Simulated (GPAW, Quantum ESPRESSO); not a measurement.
# Near-edge structure at the C K edge of Mn3GeC (Pm-3m), part 3 of 4

Do two independent programs agree on the C K edge of Mn3GeC (Pm-3m)? The same cell and functional are run with XSpectra and with GPAW.

Quantum ESPRESSO 7.5 and GPAW 26.7.0; core-hole supercells, plane-wave PAW LDA.

So far. Step 8 (Spectrum with XCH, C atom 5 (Quantum ESPRESSO)): The total-energy difference is 286.10 eV. One term is added: -6.67 eV, since the hole is spin-paired here and a spin-polarised one costs that much less in the free atom (computed apart). The photon energy is then 279.43 eV. The functional leaves an error in such absolute values: in the free atom LDA prices this hole 2.9 eV below PBE (computed apart), and PBE is itself good to a few eV.

**9. Another broadening**

Level of this step: X-ray absorption near-edge structure, plane-wave PAW LDA, one-electron final states by a Lanczos continued fraction (Quantum ESPRESSO).

The final state's lifetime shortens with energy, so measured features broaden above the edge; the saved Lanczos coefficients are redrawn with a width that grows.

xspectra_plot.in reads:

```
&input_xspectra
   calculation='xanes_dipole', edge='K'
   prefix='x', outdir='tmp', xiabs=3, xe0=16.1281
   xonly_plot=.true., x_save_file='xanes.sav'
   xniter=3000, xcheck_conv=20, xerror=0.005
   xcoordcrys=.false., xepsilon(1)=1, xepsilon(2)=0, xepsilon(3)=0
/
&plot
   xnepoint=413, xemin=-10, xemax=45, terminator=.true., cut_occ_states=.true.
   gamma_mode='variable', gamma_energy(1)=4, gamma_energy(2)=25, gamma_value(1)=0.3, gamma_value(2)=2.5
/
&pseudos
   filecore='../C.wfc'
/
&cut_occ
   cut_desmooth=0.1, cut_stepl=0.05, cut_stepu=0.05, cut_ierror=1e-5
/
8 8 8 0 0 0
```

Command:

```bash
$ OMP_NUM_THREADS=1 xspectra.x -in xspectra_plot.in > xspectra_plot.out
```

Numbers of over 12 decimals in the logs are rounded to 6 here.

What it wrote:

```text
     [... banner and references ...]
Reading input_file
     -------------------------------------------------------------------------

     calculation: xanes_dipole

     xonly_plot: TRUE
        => only the spectrum plot

     main plot parameters:
        cut_occ_states: TRUE
        gamma_mode:  variable
        -> first, constant up to point ( 4.00, 0.30) [eV]
        -> then, linear up to point (25.00, 2.50) [eV]
        -> finally, constant up to xemax
        xemin [eV]: -10.00
        xemax [eV]:  45.00
        xnepoint:  413
[...]
xemin [eV]: -10.00
        xemax [eV]:  45.00
        xnepoint:  413
        energy-dependent broadening parameter:
         -> first, constant up to point ( 4.00, 0.30) [eV]
         -> then, linear up to point (25.00, 2.50) [eV]
         -> finally, constant up to xemax
        Core level energy [eV]:  -284.2
         (from electron binding energy of neutral atoms in X-ray data booklet)

     Cross-section successfully written in xanes.dat

     -------------------------------------------------------------------------
                                END JOB XSpectra
     -------------------------------------------------------------------------
[key lines of the parts left out:]
Fermi level [eV]:  16.4922
```

It took 13 s on 1 MPI rank of Arm Neoverse V2, shared host; peak memory 0.11 GiB.

With a Lorentzian half width 0.3 eV up to 4 eV, rising linearly to 2.5 eV at 25 eV, the maxima are 1.6 eV (2.33), 3.9 eV (1.37), 8.3 eV (1.37), 14.8 eV (0.96) and 22.6 eV (0.62).

**10. The field without a hole (GPAW)**

The second program starts from its own ground state, on the same cell and functional.

scf.py reads:

```python
import numpy as np
from ase import Atoms
from ase.parallel import parprint, paropen
from gpaw import GPAW, PW, FermiDirac, Mixer, MixerDif, setup_paths
from gpaw.test import gen
setup_paths.insert(0, '.')
gen('C', name='nch1s', xcname='LDA', corehole=(1, 0, 0), write_xml=True)
from gpaw.mpi import world
world.barrier()

atoms = Atoms('GeMn3C',
    cell=[[3.793362, 0, 0],
     [0, 3.793362, 0],
     [0, 0, 3.793362]],
    scaled_positions=[[0, 0, 0],
     [0.5, 0.5, 0],
     [0, 0.5, 0.5],
     [0.5, 0, 0.5],
     [0.5, 0.5, 0.5]],
    magmoms=[0.0, 4.0, 4.0, 4.0, 0.0],
    pbc=True)
atoms.calc = calc = GPAW(legacy_gpaw=True, mode=PW(500), xc='LDA', setups={4: 'nch1s'},
    kpts={'size': (7, 7, 7), 'gamma': True}, occupations=FermiDirac(0.05),
    charge=0, mixer=MixerDif(0.05, 8, 50), maxiter=150,
    convergence={'density': 0.0001}, txt='scf.txt')
energy = atoms.get_potential_energy() + calc.get_reference_energy()
ef = calc.get_fermi_level()
out = dict(energy=energy, fermi=ef, forces=atoms.get_forces().tolist(), magmoms=atoms.get_magnetic_moments().tolist())
parprint(f'all-electron energy {energy:.4f} eV, Fermi level {ef:.4f} eV')
ev = np.array([[calc.get_eigenvalues(k, s) for k in range(len(calc.get_ibz_k_points()))] for s in range(calc.get_number_of_spins())])
out['homo'], out['lumo'], out['counts'] = ev[ev < ef].max(), ev[ev > ef].min(), sorted(set((ev < ef).sum((0, 2)).tolist()))
out['filled'] = (ev[:, 0] < ef).sum(1).tolist()
import json
with paropen('out.json', 'w') as f:
    json.dump(out, f)
```

Command:

```bash
$ OMP_NUM_THREADS=1 mpirun -n 4 gpaw python scf.py
```

What it wrote:

```text
Input parameters:
  convergence: {density: 0.0001}
  kpts: {gamma: True,
         size: (7, 7, 7)}
  maxiter: 150
  mixer: {backend: pulay,
          beta: 0.05,
          method: difference,
          nmaxold: 8,
          weight: 50}
  mode: {ecut: 500.0,
         name: pw}
  occupations: {fixmagmom: False,
                name: fermi-dirac,
                width: 0.05}
  setups: {4: nch1s}

Initialize ...

[...]
2s(2) :    -0.501207     1.045313
*s    :     0.498793
2p(2) :    -0.198967     0.954320
*p    :     0.801033
*d    :     0.000000
--------------------------------

Diagonalizing with gridspacing h=0.050

state   all-electron     PAW
-------------------------------
2s:      -0.501207    -0.501829
2p:      -0.198967    -0.199729
*d:                    0.045938
*f:                    0.074849
-------------------------------
all-electron energy -152451.4218 eV, Fermi level 10.2871 eV
[key lines of the parts left out:]
Converged after 17 iterations.
Dipole moment: (-0.000000, -0.000000, -0.000000) |e|*Ang
Free energy:    -48.399017
Fermi level: 10.28706
```

The mesh shows no gap, so the system is treated as a metal and the core electron is put at the Fermi level (neutral cell).

Site moments (μB): -0.05, 0.96, 0.96, 0.96, -0.05.

**11. Spectrum without a core hole, C atom 5 (GPAW)**

This cheap baseline ignores the attraction of the hole: it shows the absorber's empty states as they are in the ground state. The data set with a hole of occupation 0 only carries the core orbital.

xas.py reads:

```python
import numpy as np
from ase import Atoms
from ase.parallel import parprint, paropen
from gpaw import GPAW, PW, FermiDirac, Mixer, MixerDif, setup_paths
from gpaw.test import gen
setup_paths.insert(0, '.')
gen('C', name='nch1s', xcname='LDA', corehole=(1, 0, 0), write_xml=True)
from gpaw.mpi import world
world.barrier()

atoms = Atoms('GeMn3C',
    cell=[[3.793362, 0, 0],
     [0, 3.793362, 0],
     [0, 0, 3.793362]],
    scaled_positions=[[0, 0, 0],
     [0.5, 0.5, 0],
     [0, 0.5, 0.5],
     [0.5, 0, 0.5],
     [0.5, 0.5, 0.5]],
    magmoms=[0.0, 4.0, 4.0, 4.0, 0.0],
    pbc=True)
atoms.calc = calc = GPAW(legacy_gpaw=True, mode=PW(500), xc='LDA', setups={4: 'nch1s'},
    kpts={'size': (9, 9, 9), 'gamma': True}, occupations=FermiDirac(0.1),
    charge=0, mixer=MixerDif(0.05, 8, 50), maxiter=150,
    convergence={'density': 0.0001}, txt='scf.txt')
energy = atoms.get_potential_energy() + calc.get_reference_energy()
ef = calc.get_fermi_level()
out = dict(energy=energy, fermi=ef, forces=atoms.get_forces().tolist(), magmoms=atoms.get_magnetic_moments().tolist())
parprint(f'all-electron energy {energy:.4f} eV, Fermi level {ef:.4f} eV')
ev = np.array([[calc.get_eigenvalues(k, s) for k in range(len(calc.get_ibz_k_points()))] for s in range(calc.get_number_of_spins())])
out['homo'], out['lumo'], out['counts'] = ev[ev < ef].max(), ev[ev > ef].min(), sorted(set((ev < ef).sum((0, 2)).tolist()))
out['filled'] = (ev[:, 0] < ef).sum(1).tolist()

from ase.units import Ha
from gpaw.xas import dipole_matrix_elements
nb = int(calc.get_number_of_electrons() / 2) + 51
top = nb
nscf = calc.fixed_density(kpts={'size': (8, 8, 8), 'gamma': True},
    convergence={'eigenstates': 1.0}, txt='nscf.txt')
nscf.diagonalize_full_hamiltonian(nbands=nb)
cell = atoms.cell.array
ops = [cell.T @ U.T @ np.linalg.inv(cell.T) for U in nscf.wfs.kd.symmetry.op_scc]
E = np.arange(-25, 34, 0.1)
fwhm = np.interp(E, [4, 25], [0.9, 3.5])
Y, X, zero, highest = 0, 0, 1e9, 1e9
for spin in range(nscf.get_number_of_spins()):
    wfs = nscf.wfs
    A = dipole_matrix_elements(wfs.setups[4])
    eps = np.zeros((wfs.kd.nibzkpts, nb))
    d = np.zeros((3, A.shape[1], wfs.kd.nibzkpts, nb), complex)
    for kpt in wfs.kpt_u:
        if kpt.s == spin and 4 in kpt.P_ani:
            eps[kpt.k] = kpt.eps_n * Ha
            d[:, :, kpt.k] = (kpt.weight * wfs.nspins / 2) ** 0.5 * np.inner(A, kpt.P_ani[4])
    world.sum(eps)
    world.sum(d)
    T = np.einsum('amkn,bmkn->abkn', d, d.conj()).real
    T = sum(np.einsum('ai,ijkn,bj->abkn', R, T, R) for R in ops) / len(ops)
    empty = eps > ef
    zero, highest = min(zero, eps[empty].min()), min(highest, eps[:, top - 1].min())
    lines = [(eps, T, empty)] if spin == 0 else lines + [(eps, T, empty)]
for eps, T, empty in lines:
    f = np.einsum('aakn->akn', T).reshape(3, -1)
    x = eps.ravel() - zero
    w = np.interp(x, E, fwhm) / 2.35482
    g = np.exp(-0.5 * ((E[:, None] - x) / w) ** 2) / (w * (2 * np.pi) ** 0.5)
    Y = Y + (f * empty.ravel()) @ g.T
    X = X + (f * ~empty.ravel()) @ g.T
out.update(E=E.round(2).tolist(), xas=Y.tolist(), xes=X.tolist(), zero=zero, valid=highest - zero, nk=len(eps), nb=nb)
for i in range(0, len(E), 10):
    parprint(f'{E[i]:7.2f}', *(f'{v:10.3e}' for v in Y[:, i]))
import json
with paropen('out.json', 'w') as f:
    json.dump(out, f)
```

Command:

```bash
$ OMP_NUM_THREADS=1 mpirun -n 4 gpaw python xas.py
```

What it wrote:

```text
Input parameters:
  convergence: {density: 0.0001}
  kpts: {gamma: True,
         size: (9, 9, 9)}
  maxiter: 150
  mixer: {backend: pulay,
          beta: 0.05,
          method: difference,
          nmaxold: 8,
          weight: 50}
  mode: {ecut: 500.0,
         name: pw}
  occupations: {fixmagmom: False,
                name: fermi-dirac,
                width: 0.1}
  setups: {4: nch1s}

Initialize ...

[...]
2s:      -0.501207    -0.501829
2p:      -0.198967    -0.199729
*d:                    0.045938
*f:                    0.074849
-------------------------------
all-electron energy -152451.4158 eV, Fermi level 10.3028 eV
 -25.00 2.977e-251 2.977e-251 2.977e-251
 -24.00 1.677e-241 1.677e-241 1.677e-241
 -23.00 6.018e-232 6.018e-232 6.018e-232
 -22.00 1.375e-222 1.375e-222 1.375e-222
[...]
32.00  3.023e-04  3.023e-04  3.023e-04
  33.00  3.128e-04  3.128e-04  3.128e-04
[key lines of the parts left out:]
Converged after 17 iterations.
Dipole moment: (-0.000000, -0.000000, -0.000000) |e|*Ang
Free energy:    -48.441447
Fermi level: 10.30276
```

The C K spectrum, C atom 5, no core hole (energy from the lowest empty level; intensity scaled to a mean of 1 over the first 20 eV):

| E (eV) | intensity |
| --- | --- |
| -2.0 | 0.00 |
| -1.4 | 0.00 |
| -0.8 | 0.00 |
| -0.2 | 0.04 |
| 0.4 | 0.20 |
| 1.0 | 0.76 |
| 1.6 | 1.25 |
| 2.2 | 1.50 |
| 2.8 | 1.94 |
| 3.4 | 1.71 |
| 4.0 | 1.35 |
| 4.6 | 1.35 |
| 5.2 | 1.15 |
| 5.8 | 0.70 |
| 6.4 | 0.41 |
| 7.0 | 0.52 |
| 7.6 | 0.90 |
| 8.2 | 1.34 |
| 8.8 | 1.54 |
| 9.4 | 1.44 |
| 10.0 | 1.22 |
| 10.6 | 0.97 |
| 11.2 | 0.74 |
| 11.8 | 0.60 |
| 12.4 | 0.56 |
| 13.0 | 0.62 |
| 13.6 | 0.75 |
| 14.2 | 0.92 |
| 14.8 | 1.09 |
| 15.4 | 1.22 |
| 16.0 | 1.30 |
| 16.6 | 1.29 |
| 17.2 | 1.16 |
| 17.8 | 0.95 |
| 18.4 | 0.71 |
| 19.0 | 0.53 |
| 19.6 | 0.43 |
| 20.2 | 0.41 |
| 20.8 | 0.48 |
| 21.4 | 0.60 |
| 22.0 | 0.73 |
| 22.6 | 0.82 |
| 23.2 | 0.85 |
| 23.8 | 0.82 |
| 24.4 | 0.75 |
| 25.0 | 0.68 |
| 25.6 | 0.61 |
| 26.2 | 0.54 |
| 26.8 | 0.49 |
| 27.4 | 0.45 |
| 28.0 | 0.43 |
| 28.6 | 0.44 |
| 29.2 | 0.45 |
| 29.8 | 0.47 |
| 30.4 | 0.48 |
| 31.0 | 0.50 |
| 31.6 | 0.51 |

Main maxima below 24 eV (height): 2.9 eV (1.96), 8.8 eV (1.54), 16.2 eV (1.31) and 23.2 eV (0.85). 

The same matrix elements for filled bands give the C K emission of C atom 5 (ground-state approximation; energy from the lowest empty level, largest value 1):

| E (eV) | emission |
| --- | --- |
| -24.00 | 0.00 |
| -23.25 | 0.00 |
| -22.50 | 0.00 |
| -21.75 | 0.00 |
| -21.00 | 0.00 |
| -20.25 | 0.00 |
| -19.50 | 0.00 |
| -18.75 | 0.00 |
| -18.00 | 0.00 |
| -17.25 | 0.00 |
| -16.50 | 0.00 |
| -15.75 | 0.00 |
| -15.00 | 0.00 |
| -14.25 | 0.00 |
| -13.50 | 0.00 |
| -12.75 | 0.01 |
| -12.00 | 0.01 |
| -11.25 | 0.01 |
| -10.50 | 0.01 |
| -9.75 | 0.02 |
| -9.00 | 0.01 |
| -8.25 | 0.00 |
| -7.50 | 0.11 |
| -6.75 | 0.63 |
| -6.00 | 0.79 |
| -5.25 | 0.76 |
| -4.50 | 0.98 |
| -3.75 | 0.65 |
| -3.00 | 0.16 |
| -2.25 | 0.06 |
| -1.50 | 0.12 |
| -0.75 | 0.15 |
| 0.00 | 0.06 |
| 0.75 | 0.00 |
| 1.50 | 0.00 |
| 2.25 | 0.00 |
| 3.00 | 0.00 |

Emission maxima: -4.4 eV (1.00) and -1.0 eV (0.15).

**12. Reference energy of the supercell (GPAW)**

Total energies of two programs can't be mixed, so the cell and mesh of GPAW's hole run get a reference energy of their own.

Changes to scf.py since step 10:

```diff
@@ -10,15 +10,20 @@
 
-atoms = Atoms('GeMn3C',
-    cell=[[3.793362, 0, 0],
-     [0, 3.793362, 0],
-     [0, 0, 3.793362]],
+atoms = Atoms('Ge2Mn6C2',
+    cell=[[3.793362, 0, 3.793362],
+     [0, 3.793362, 3.793362],
+     [0, -3.793362, 3.793362]],
     scaled_positions=[[0, 0, 0],
-     [0.5, 0.5, 0],
      [0, 0.5, 0.5],
      [0.5, 0, 0.5],
-     [0.5, 0.5, 0.5]],
-    magmoms=[0.0, 4.0, 4.0, 4.0, 0.0],
+     [0.5, 0.5, 0],
+     [0, 0.5, 0],
+     [0, 0, 0.5],
+     [0.5, 0, 0],
+     [0.5, 0.5, 0.5],
+     [0.5, 0.25, 0.75],
+     [0.5, 0.75, 0.25]],
+    magmoms=[0.0, 0.0, 4.0, 4.0, 4.0, 4.0, 4.0, 4.0, 0.0, 0.0],
     pbc=True)
-atoms.calc = calc = GPAW(legacy_gpaw=True, mode=PW(500), xc='LDA', setups={4: 'nch1s'},
-    kpts={'size': (7, 7, 7), 'gamma': True}, occupations=FermiDirac(0.05),
+atoms.calc = calc = GPAW(legacy_gpaw=True, mode=PW(500), xc='LDA', setups={8: 'nch1s'},
+    kpts={'size': (7, 7, 7), 'gamma': True}, occupations=FermiDirac(0.1),
     charge=0, mixer=MixerDif(0.05, 8, 50), maxiter=150,
```

Command:

```bash
$ OMP_NUM_THREADS=1 mpirun -n 4 gpaw python scf.py
```

What it wrote:

```text
Input parameters:
  convergence: {density: 0.0001}
  kpts: {gamma: True,
         size: (7, 7, 7)}
  maxiter: 150
  mixer: {backend: pulay,
          beta: 0.05,
          method: difference,
          nmaxold: 8,
          weight: 50}
  mode: {ecut: 500.0,
         name: pw}
  occupations: {fixmagmom: False,
                name: fermi-dirac,
                width: 0.1}
  setups: {8: nch1s}

Initialize ...

[...]
2s(2) :    -0.501207     1.045313
*s    :     0.498793
2p(2) :    -0.198967     0.954320
*p    :     0.801033
*d    :     0.000000
--------------------------------

Diagonalizing with gridspacing h=0.050

state   all-electron     PAW
-------------------------------
2s:      -0.501207    -0.501829
2p:      -0.198967    -0.199729
*d:                    0.045938
*f:                    0.074849
-------------------------------
all-electron energy -304902.8325 eV, Fermi level 10.3050 eV
[key lines of the parts left out:]
Converged after 18 iterations.
Dipole moment: (-0.000000, -0.000000, 0.000000) |e|*Ang
Free energy:    -96.883268
Fermi level: 10.30505
```

Reference energy: -304902.833 eV with the cores included.

(Continued in part 4 of 4.)

[Banner, clock and machine lines of the logs are left out without a mark of their own.]

[Logs are printed without paths, hosts, clocks, repeated set-up lines and the standing remarks that a program may print on its own settings, such as how far it seeks lower states.]

[Hosts, paths, dates, database ids (printed as entryN), source tags and the programs' standing remarks are cut or masked in the printed files.]

[Lists of maxima count a maximum above −3 eV only where it reaches 4 % of the highest in the window and stands out from its surroundings by 2 % of it (1.5 % where it reaches 55 %); shoulders and weaker maxima are passed over, and of the rest the first, up to two pre-edge ones and the few strongest are named.]
